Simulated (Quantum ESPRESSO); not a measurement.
# 1T-PdS2, 1 layer, stepped through biaxial strain, part 2 of 6

Wanted: a table for 1T-PdS2, 1 layer against biaxial strain, and what can be fitted to it.

Quantum ESPRESSO 7.5; plane-wave DFT, PBE, GBRV ultrasoft pseudopotentials.

So far. Step 2 (Variable-cell relaxation of the reference):  The last row is no step: it is a fresh SCF in the final cell with a new plane-wave basis, -0 meV from the row before.

## Step 3: Relaxing the ions, -4 %

Input file m0.relax.in:

```
&control
  prefix = 'm0.relax'
  outdir = './out'
  pseudo_dir = './pseudo'
  nstep = 40
  forc_conv_thr = 0.0003
  calculation = 'relax'
  tstress = .true.
/
&system
  ibrav = 0
  nat = 3
  ntyp = 2
  ecutwfc = 50
  ecutrho = 250
  occupations = 'smearing'
  smearing = 'fd'
  degauss = 0.002
/
&electrons
  conv_thr = 1e-09
  mixing_beta = 0.4
  electron_maxstep = 120
  mixing_mode = 'plain'
/
&ions
/
ATOMIC_SPECIES
  S   32.0600  s_pbe_v1.4.uspp.F.UPF
  Pd  106.4200  pd_pbe_v1.4.uspp.F.UPF
CELL_PARAMETERS angstrom
  3.41343537216000 0.00000000000000 0.00000000000000
  -1.70671768608000 2.95612174656000 0.00000000000000
  0.00000000000000 0.00000000000000 17.17826322300000
ATOMIC_POSITIONS crystal
  S   0.666666666700 0.333333333300 0.427535178500
  Pd  0.000000000000 0.000000000000 0.500000000000
  S   0.333333333300 0.666666666700 0.572464821500
K_POINTS automatic
  12 12 1 0 0 0
```

The run is started by

```console
> OMP_NUM_THREADS=1 mpirun -n 4 pw.x -nk 4 -in m0.relax.in > m0.relax.out
```

Output:

```text
[banner, memory and clock lines left out]
Program PWSCF v.7.5 starts
[citation notice left out]

[...]
Message from routine setup:
[...]
bravais-lattice index     =            0
     lattice parameter (alat)  =       6.4505  a.u.
     unit-cell volume          =    1169.7414 (a.u.)^3
     number of atoms/cell      =            3
     number of atomic types    =            2
     number of electrons       =        28.00
     number of Kohn-Sham states=           18
     kinetic-energy cutoff     =      50.0000  Ry
     charge density cutoff     =     250.0000  Ry
     scf convergence threshold =      1.0E-09
     mixing beta               =       0.4000
     number of iterations used =            8  plain     mixing
     energy convergence thresh.=      1.0E-04
     force convergence thresh. =      3.0E-04
     Exchange-correlation=  SLA  PW   PBX  PBC
                           (   1   4   3   4   0   0   0)
     nstep                     =           40

[...]
PseudoPot. # 1 for S  read from file:
     ./pseudo/s_pbe_v1.4.uspp.F.UPF
     Pseudo is Ultrasoft + core correction, Zval =  6.0
     Generated by new atomic code, or converted to UPF format
     Using radial grid of  907 points,  6 beta functions with:
                l(1) =   0
                l(2) =   0
                l(3) =   1
                l(4) =   1
                l(5) =   2
                l(6) =   2
     Q(r) pseudized with  8 coefficients,  rinner =    1.300   1.300   1.300
                                                       1.300   1.300

     PseudoPot. # 2 for Pd read from file:
     ./pseudo/pd_pbe_v1.4.uspp.F.UPF
     Pseudo is Ultrasoft + core correction, Zval = 16.0
     Generated by new atomic code, or converted to UPF format
     Using radial grid of  887 points,  6 beta functions with:
                l(1) =   0
                l(2) =   0
                l(3) =   1
                l(4) =   1
                l(5) =   2
                l(6) =   2
     Q(r) pseudized with  8 coefficients,  rinner =    1.130   1.130   1.130
                                                       1.130   1.130

     atomic species   valence    mass     pseudopotential
     S                 6.00    32.06000     S ( 1.00)
     Pd               16.00   106.42000     Pd( 1.00)

     12 Sym. Ops., with inversion, found

[...]
number of k points=    19  Fermi-Dirac smearing, width (Ry)=  0.0020
[...]
Dense  grid:    78115 G-vectors     FFT dimensions: (  36,  36, 180)

     Smooth grid:    56037 G-vectors     FFT dimensions: (  30,  30, 150)

     Initial potential from superposition of free atoms

     starting charge      27.4999, renormalised to      28.0000

     negative rho (up, down):  7.868E-02 0.000E+00
     Starting wfcs are   20 randomized atomic wfcs

     per-process dynamical memory:    63.8 Mb

     Self-consistent Calculation

     iteration #  1     ecut=    50.00 Ry     beta= 0.40
     Davidson diagonalization with overlap
     ethr =  1.00E-02,  avg # of iterations =  6.2

     negative rho (up, down):  7.752E-02 0.000E+00

     total energy              =    -245.57068847 Ry
     estimated scf accuracy    <       3.34602346 Ry

     iteration #  2     ecut=    50.00 Ry     beta= 0.40
[...]
negative rho (up, down):  7.975E-02 0.000E+00

[...]
total energy              =    -246.59468817 Ry
     estimated scf accuracy    <       2.73249683 Ry

     iteration #  3     ecut=    50.00 Ry     beta= 0.40
[...]
negative rho (up, down):  8.100E-02 0.000E+00

[...]
total energy              =    -246.88836350 Ry
     estimated scf accuracy    <       0.06590417 Ry

     iteration #  4     ecut=    50.00 Ry     beta= 0.40
[...]
negative rho (up, down):  8.159E-02 0.000E+00

[...]
total energy              =    -246.91254177 Ry
     estimated scf accuracy    <       0.02793215 Ry

     iteration #  5     ecut=    50.00 Ry     beta= 0.40
[...]
negative rho (up, down):  8.236E-02 0.000E+00

[...]
total energy              =    -246.91925173 Ry
     estimated scf accuracy    <       0.00684393 Ry

     iteration #  6     ecut=    50.00 Ry     beta= 0.40
[...]
negative rho (up, down):  8.252E-02 0.000E+00

[...]
total energy              =    -246.91984023 Ry
     estimated scf accuracy    <       0.00040865 Ry

[...]
iteration # 10     ecut=    50.00 Ry     beta= 0.40
[...]
negative rho (up, down):  8.252E-02 0.000E+00

[...]
total energy              =    -246.91997076 Ry
     estimated scf accuracy    <       0.00000010 Ry

     iteration # 11     ecut=    50.00 Ry     beta= 0.40
[...]
negative rho (up, down):  8.252E-02 0.000E+00

[...]
total energy              =    -246.91997083 Ry
     estimated scf accuracy    <          7.9E-09 Ry

     iteration # 12     ecut=    50.00 Ry     beta= 0.40
[...]
negative rho (up, down):  8.252E-02 0.000E+00

[...]
total energy              =    -246.91997083 Ry
     estimated scf accuracy    <          1.4E-09 Ry

     iteration # 13     ecut=    50.00 Ry     beta= 0.40
[...]
negative rho (up, down):  8.252E-02 0.000E+00

[...]
End of self-consistent calculation

          k = 0.0000 0.0000 0.0000 (  7051 PWs)   bands (ev):

   -52.5416 -52.5416 -52.5023 -15.5177 -13.4936  -7.0804  -7.0804  -6.9650
    -4.8030  -4.8030  -2.5616  -2.2164  -1.3587  -1.3587   1.4076   1.4076
     4.0271   4.3309

          k = 0.0000 0.0962 0.0000 (  7005 PWs)   bands (ev):

   -52.5437 -52.5421 -52.5021 -15.4291 -13.4976  -7.0963  -7.0302  -6.8793
    -4.8976  -4.8494  -2.7182  -2.0768  -1.4870  -1.3632   0.9817   1.2996
     4.1663   4.4663

[...]
the Fermi energy is    -0.6924 ev

!    total energy              =    -246.91997083 Ry
     estimated scf accuracy    <          4.4E-11 Ry
     smearing contrib. (-TS)   =      -0.00000000 Ry
     internal energy E=F+TS    =    -246.91997083 Ry

     The total energy is F=E-TS. E is the sum of the following terms:
     one-electron contribution =   -1040.89438466 Ry
     hartree contribution      =     524.68793289 Ry
     xc contribution           =     -48.23480506 Ry
     ewald contribution        =     317.52128600 Ry

     convergence has been achieved in  13 iterations

     negative rho (up, down):  8.252E-02 0.000E+00

     Forces acting on atoms (cartesian axes, Ry/au):

     atom    1 type  1   force =    -0.00000000   -0.00000000   -0.04069416
     atom    2 type  2   force =     0.00000000    0.00000000    0.00000000
     atom    3 type  1   force =    -0.00000000   -0.00000000    0.04069416

     Total force =     0.057550     Total SCF correction =     0.000006

     Computing stress (Cartesian axis) and pressure

     negative rho (up, down):  8.252E-02 0.000E+00
          total   stress  (Ry/bohr**3)                   (kbar)     P=       36.82
   0.00029433   0.00000000   0.00000000           43.30        0.00        0.00
   0.00000000   0.00029433   0.00000000            0.00       43.30        0.00
   0.00000000   0.00000000   0.00016228            0.00        0.00       23.87

     BFGS Geometry Optimization
     Energy error            =      3.3E-03 Ry
     Gradient error          =      4.1E-02 Ry/Bohr

     number of scf cycles    =   1
     number of bfgs steps    =   0

     energy             new  =    -246.9199708302 Ry

     new trust radius        =       0.0406941575 bohr
     new conv_thr            =       0.0000000010 Ry

ATOMIC_POSITIONS (crystal)
S                0.6666666667        0.3333333333        0.4262815931
Pd               0.0000000000        0.0000000000        0.5000000000
S                0.3333333333        0.6666666667        0.5737184069

[...]
NEW-OLD atomic charge density approx. for the potential

     negative rho (up, down):  8.254E-02 0.000E+00

     per-process dynamical memory:    70.1 Mb

[...]
!    total energy              =    -246.92283809 Ry
[...]
Total force =     0.042190     Total SCF correction =     0.000019
[...]
number of bfgs steps    =   1
[...]
energy             new  =    -246.9228380884 Ry
[...]
new trust radius        =       0.0447635732 bohr
[...]
!    total energy              =    -246.92499120 Ry
[...]
Total force =     0.025931     Total SCF correction =     0.000017
[...]
number of bfgs steps    =   2
[...]
energy             new  =    -246.9249911974 Ry
[...]
new trust radius        =       0.0671453598 bohr
[...]
!    total energy              =    -246.92634621 Ry
[...]
Total force =     0.002904     Total SCF correction =     0.000013
[...]
number of bfgs steps    =   3
[...]
energy             new  =    -246.9263462103 Ry
[...]
new trust radius        =       0.0084684686 bohr
[...]
Self-consistent Calculation

     iteration #  1     ecut=    50.00 Ry     beta= 0.40
     Davidson diagonalization with overlap
     ethr =  1.00E-06,  avg # of iterations =  4.9

     Threshold (ethr) on eigenvalues was too large:
     Diagonalizing with lowered threshold

     Davidson diagonalization with overlap
     ethr =  1.31E-08,  avg # of iterations =  4.1

     negative rho (up, down):  8.212E-02 0.000E+00

     total energy              =    -246.92636375 Ry
     estimated scf accuracy    <       0.00000292 Ry

[...]
iteration #  8     ecut=    50.00 Ry     beta= 0.40
[...]
negative rho (up, down):  8.210E-02 0.000E+00

[...]
End of self-consistent calculation

          k = 0.0000 0.0000 0.0000 (  7051 PWs)   bands (ev):

   -52.3636 -52.3306 -52.3306 -15.1358 -13.5203  -6.7495  -6.5394  -6.5394
    -4.5450  -4.5450  -2.7419  -2.3527  -1.2421  -1.2421   1.1852   1.1852
     3.9875   4.4047

          k = 0.0000 0.0962 0.0000 (  7005 PWs)   bands (ev):

   -52.3634 -52.3325 -52.3310 -15.0518 -13.5105  -6.6652  -6.5737  -6.4967
    -4.6363  -4.5859  -2.8622  -2.2205  -1.4052  -1.2465   0.7882   1.0901
     4.1335   4.5199

[...]
the Fermi energy is    -0.7675 ev

!    total energy              =    -246.92636432 Ry
     estimated scf accuracy    <          4.4E-12 Ry
     smearing contrib. (-TS)   =      -0.00000000 Ry
     internal energy E=F+TS    =    -246.92636432 Ry

     The total energy is F=E-TS. E is the sum of the following terms:
     one-electron contribution =   -1020.86764398 Ry
     hartree contribution      =     514.80433823 Ry
     xc contribution           =     -48.12974103 Ry
     ewald contribution        =     307.26668246 Ry

     convergence has been achieved in   8 iterations

     negative rho (up, down):  8.210E-02 0.000E+00

     Forces acting on atoms (cartesian axes, Ry/au):

     atom    1 type  1   force =     0.00000000    0.00000000   -0.00009182
     atom    2 type  2   force =     0.00000000    0.00000000    0.00000000
     atom    3 type  1   force =     0.00000000   -0.00000000    0.00009182

     Total force =     0.000130     Total SCF correction =     0.000004

     Computing stress (Cartesian axis) and pressure

     negative rho (up, down):  8.210E-02 0.000E+00
          total   stress  (Ry/bohr**3)                   (kbar)     P=       14.62
   0.00014949  -0.00000000   0.00000000           21.99       -0.00        0.00
  -0.00000000   0.00014949   0.00000000           -0.00       21.99        0.00
  -0.00000000  -0.00000000  -0.00000086           -0.00       -0.00       -0.13

     Energy error            =      1.8E-05 Ry
     Gradient error          =      9.2E-05 Ry/Bohr

     bfgs converged in   5 scf cycles and   4 bfgs steps
     (criteria: energy <  1.0E-04 Ry, force <  3.0E-04 Ry/Bohr)

     End of BFGS Geometry Optimization

     Final energy             =    -246.9263643235 Ry

     File ./out/m0.relax.bfgs deleted, as requested
Begin final coordinates

ATOMIC_POSITIONS (crystal)
S                0.6666666667        0.3333333333        0.4225733615
Pd              -0.0000000000       -0.0000000000        0.5000000000
S                0.3333333333        0.6666666667        0.5774266385
End final coordinates

[...]
```

The job ended after 80 s (4 MPI ranks of Arm Neoverse V1, shared host; peak memory 0.6 GiB; 5.3 min of CPU time).

Relaxation path:

```
step  energy less that of the first step (eV)  largest force (eV/Å)
   1                                   0.0000                1.0463
   2                                  -0.0390                0.7670
   3                                  -0.0683                0.4714
   4                                  -0.0867                0.0528
   5                                  -0.0870                0.0024
```

The atoms that moved most (Å):

```csv
atom,dx,dy,dz,length
S3,0.000,0.000,0.085,0.085
S1,0.000,0.000,-0.085,0.085
```

Final coordinates:

```cif
data_structure
_symmetry_space_group_name_H-M 'P 1'
_symmetry_Int_Tables_number 1
_cell_length_a 3.4134
_cell_length_b 3.4134
_cell_length_c 17.1783
_cell_angle_alpha 90.000
_cell_angle_beta 90.000
_cell_angle_gamma 120.000
_cell_volume 173.34
loop_
_atom_site_label
_atom_site_type_symbol
_atom_site_fract_x
_atom_site_fract_y
_atom_site_fract_z
_atom_site_occupancy
S1 S 0.66667 0.33333 0.42257 1
Pd2 Pd 0.00000 0.00000 0.50000 1
S3 S 0.33333 0.66667 0.57743 1
```

The relaxation lowers the energy by 29 meV an atom.

This step gave:

* free energy: -3359.6043 eV
* Fermi energy: -0.7675 eV

## Step 4: Self-consistent run, -4 %

The self-consistent run of this member.

Input file m0.scf.in:

```
&control
  prefix = 'm0.scf'
  outdir = './out'
  pseudo_dir = './pseudo'
  calculation = 'scf'
  tprnfor = .true.
/
&system
  ibrav = 0
  nat = 3
  ntyp = 2
  ecutwfc = 40
  ecutrho = 200
  occupations = 'smearing'
  smearing = 'fd'
  degauss = 0.002
  nbnd = 18
/
&electrons
  conv_thr = 1e-09
  mixing_beta = 0.4
  electron_maxstep = 120
  mixing_mode = 'plain'
/
ATOMIC_SPECIES
  S   32.0600  s_pbe_v1.4.uspp.F.UPF
  Pd  106.4200  pd_pbe_v1.4.uspp.F.UPF
CELL_PARAMETERS angstrom
  3.41343537216000 0.00000000000000 0.00000000000000
  -1.70671768608000 2.95612174656000 0.00000000000000
  0.00000000000000 0.00000000000000 17.17826322300000
ATOMIC_POSITIONS crystal
  S   0.666666666700 0.333333333300 0.422573361500
  Pd  0.000000000000 0.000000000000 0.500000000000
  S   0.333333333300 0.666666666700 0.577426638500
K_POINTS automatic
  12 12 1 0 0 0
```

The run is started by

```console
> OMP_NUM_THREADS=1 mpirun -n 4 pw.x -nk 4 -in m0.scf.in > m0.scf.out
```

Output:

```text
[banner, memory and clock lines left out]
Program PWSCF v.7.5 starts
[citation notice left out]

[...]
Message from routine setup:
[...]
bravais-lattice index     =            0
     lattice parameter (alat)  =       6.4505  a.u.
     unit-cell volume          =    1169.7414 (a.u.)^3
     number of atoms/cell      =            3
     number of atomic types    =            2
     number of electrons       =        28.00
     number of Kohn-Sham states=           18
     kinetic-energy cutoff     =      40.0000  Ry
     charge density cutoff     =     200.0000  Ry
     scf convergence threshold =      1.0E-09
     mixing beta               =       0.4000
     number of iterations used =            8  plain     mixing
     Exchange-correlation=  SLA  PW   PBX  PBC
                           (   1   4   3   4   0   0   0)

[...]
PseudoPot. # 1 for S  read from file:
     ./pseudo/s_pbe_v1.4.uspp.F.UPF
     Pseudo is Ultrasoft + core correction, Zval =  6.0
     Generated by new atomic code, or converted to UPF format
     Using radial grid of  907 points,  6 beta functions with:
                l(1) =   0
                l(2) =   0
                l(3) =   1
                l(4) =   1
                l(5) =   2
                l(6) =   2
     Q(r) pseudized with  8 coefficients,  rinner =    1.300   1.300   1.300
                                                       1.300   1.300

     PseudoPot. # 2 for Pd read from file:
     ./pseudo/pd_pbe_v1.4.uspp.F.UPF
     Pseudo is Ultrasoft + core correction, Zval = 16.0
     Generated by new atomic code, or converted to UPF format
     Using radial grid of  887 points,  6 beta functions with:
                l(1) =   0
                l(2) =   0
                l(3) =   1
                l(4) =   1
                l(5) =   2
                l(6) =   2
     Q(r) pseudized with  8 coefficients,  rinner =    1.130   1.130   1.130
                                                       1.130   1.130

     atomic species   valence    mass     pseudopotential
     S                 6.00    32.06000     S ( 1.00)
     Pd               16.00   106.42000     Pd( 1.00)

     12 Sym. Ops., with inversion, found

[...]
number of k points=    19  Fermi-Dirac smearing, width (Ry)=  0.0020
[...]
Dense  grid:    56037 G-vectors     FFT dimensions: (  30,  30, 150)

     Smooth grid:    39881 G-vectors     FFT dimensions: (  25,  25, 135)

     Initial potential from superposition of free atoms

     starting charge      27.4999, renormalised to      28.0000

     negative rho (up, down):  7.968E-02 0.000E+00
     Starting wfcs are   20 randomized atomic wfcs

     per-process dynamical memory:    45.6 Mb

     Self-consistent Calculation

     iteration #  1     ecut=    40.00 Ry     beta= 0.40
     Davidson diagonalization with overlap
     ethr =  1.00E-02,  avg # of iterations =  5.4

     negative rho (up, down):  7.938E-02 0.000E+00

     total energy              =    -245.51410360 Ry
     estimated scf accuracy    <       3.44467890 Ry

     iteration #  2     ecut=    40.00 Ry     beta= 0.40
[...]
negative rho (up, down):  8.128E-02 0.000E+00

[...]
total energy              =    -246.56184312 Ry
     estimated scf accuracy    <       3.23300567 Ry

     iteration #  3     ecut=    40.00 Ry     beta= 0.40
[...]
negative rho (up, down):  8.239E-02 0.000E+00

[...]
total energy              =    -246.89636886 Ry
     estimated scf accuracy    <       0.07596567 Ry

     iteration #  4     ecut=    40.00 Ry     beta= 0.40
[...]
negative rho (up, down):  8.313E-02 0.000E+00

[...]
total energy              =    -246.91861390 Ry
     estimated scf accuracy    <       0.02699153 Ry

     iteration #  5     ecut=    40.00 Ry     beta= 0.40
[...]
negative rho (up, down):  8.389E-02 0.000E+00

[...]
total energy              =    -246.92447586 Ry
     estimated scf accuracy    <       0.00797444 Ry

     iteration #  6     ecut=    40.00 Ry     beta= 0.40
[...]
negative rho (up, down):  8.406E-02 0.000E+00

[...]
total energy              =    -246.92561694 Ry
     estimated scf accuracy    <       0.00021667 Ry

[...]
iteration # 10     ecut=    40.00 Ry     beta= 0.40
[...]
negative rho (up, down):  8.407E-02 0.000E+00

[...]
total energy              =    -246.92569675 Ry
     estimated scf accuracy    <       0.00000077 Ry

     iteration # 11     ecut=    40.00 Ry     beta= 0.40
[...]
negative rho (up, down):  8.407E-02 0.000E+00

[...]
total energy              =    -246.92569695 Ry
     estimated scf accuracy    <       0.00000003 Ry

     iteration # 12     ecut=    40.00 Ry     beta= 0.40
[...]
negative rho (up, down):  8.407E-02 0.000E+00

[...]
total energy              =    -246.92569697 Ry
     estimated scf accuracy    <          7.5E-09 Ry

     iteration # 13     ecut=    40.00 Ry     beta= 0.40
[...]
negative rho (up, down):  8.407E-02 0.000E+00

[...]
End of self-consistent calculation

          k = 0.0000 0.0000 0.0000 (  5045 PWs)   bands (ev):

   -52.3635 -52.3305 -52.3305 -15.1356 -13.5201  -6.7495  -6.5396  -6.5396
    -4.5450  -4.5450  -2.7418  -2.3526  -1.2420  -1.2420   1.1853   1.1853
     4.0455   4.4461

          k = 0.0000 0.0962 0.0000 (  5045 PWs)   bands (ev):

   -52.3633 -52.3324 -52.3310 -15.0516 -13.5104  -6.6652  -6.5738  -6.4969
    -4.6364  -4.5860  -2.8620  -2.2204  -1.4051  -1.2463   0.7883   1.0901
     4.1957   4.5619

[...]
the Fermi energy is    -0.7675 ev

!    total energy              =    -246.92569696 Ry
     estimated scf accuracy    <          6.2E-10 Ry
     smearing contrib. (-TS)   =      -0.00000000 Ry
     internal energy E=F+TS    =    -246.92569696 Ry

     The total energy is F=E-TS. E is the sum of the following terms:
     one-electron contribution =   -1020.86578185 Ry
     hartree contribution      =     514.80268176 Ry
     xc contribution           =     -48.12927931 Ry
     ewald contribution        =     307.26668243 Ry

     convergence has been achieved in  13 iterations

     negative rho (up, down):  8.407E-02 0.000E+00

     Forces acting on atoms (cartesian axes, Ry/au):

     atom    1 type  1   force =     0.00000000   -0.00000000   -0.00014801
     atom    2 type  2   force =     0.00000000    0.00000000    0.00000000
     atom    3 type  1   force =    -0.00000000   -0.00000000    0.00014801

     Total force =     0.000209     Total SCF correction =     0.000035
     SCF correction compared to forces is large: reduce conv_thr to get better values

[...]
```

The job ended after 14 s (4 MPI ranks; peak memory 0.45 GiB).

Numbers from this step:

| Quantity | Value |
| --- | --- |
| free energy | -3359.5953 eV |
| valence top, on the run's zero | -1.242 eV |
| conduction bottom, on the run's zero | -0.2986 eV |
| gap by band count | 0.9434 eV |

(Part 2 of 6 ends here.)

[Logs are printed without paths, hosts, clocks, repeated set-up lines and the standing remarks that a program may print on its own settings, such as how far it seeks lower states.]

[Hosts, paths, dates, database ids (printed as entryN), source tags and the programs' standing remarks are cut or masked in the printed files.]

[Maps of the electrostatic potential energy from the unnamed code leave out the sawtooth potential of an applied field or a dipole correction, so their vacuum need not be flat; planar profiles and work functions include it.]
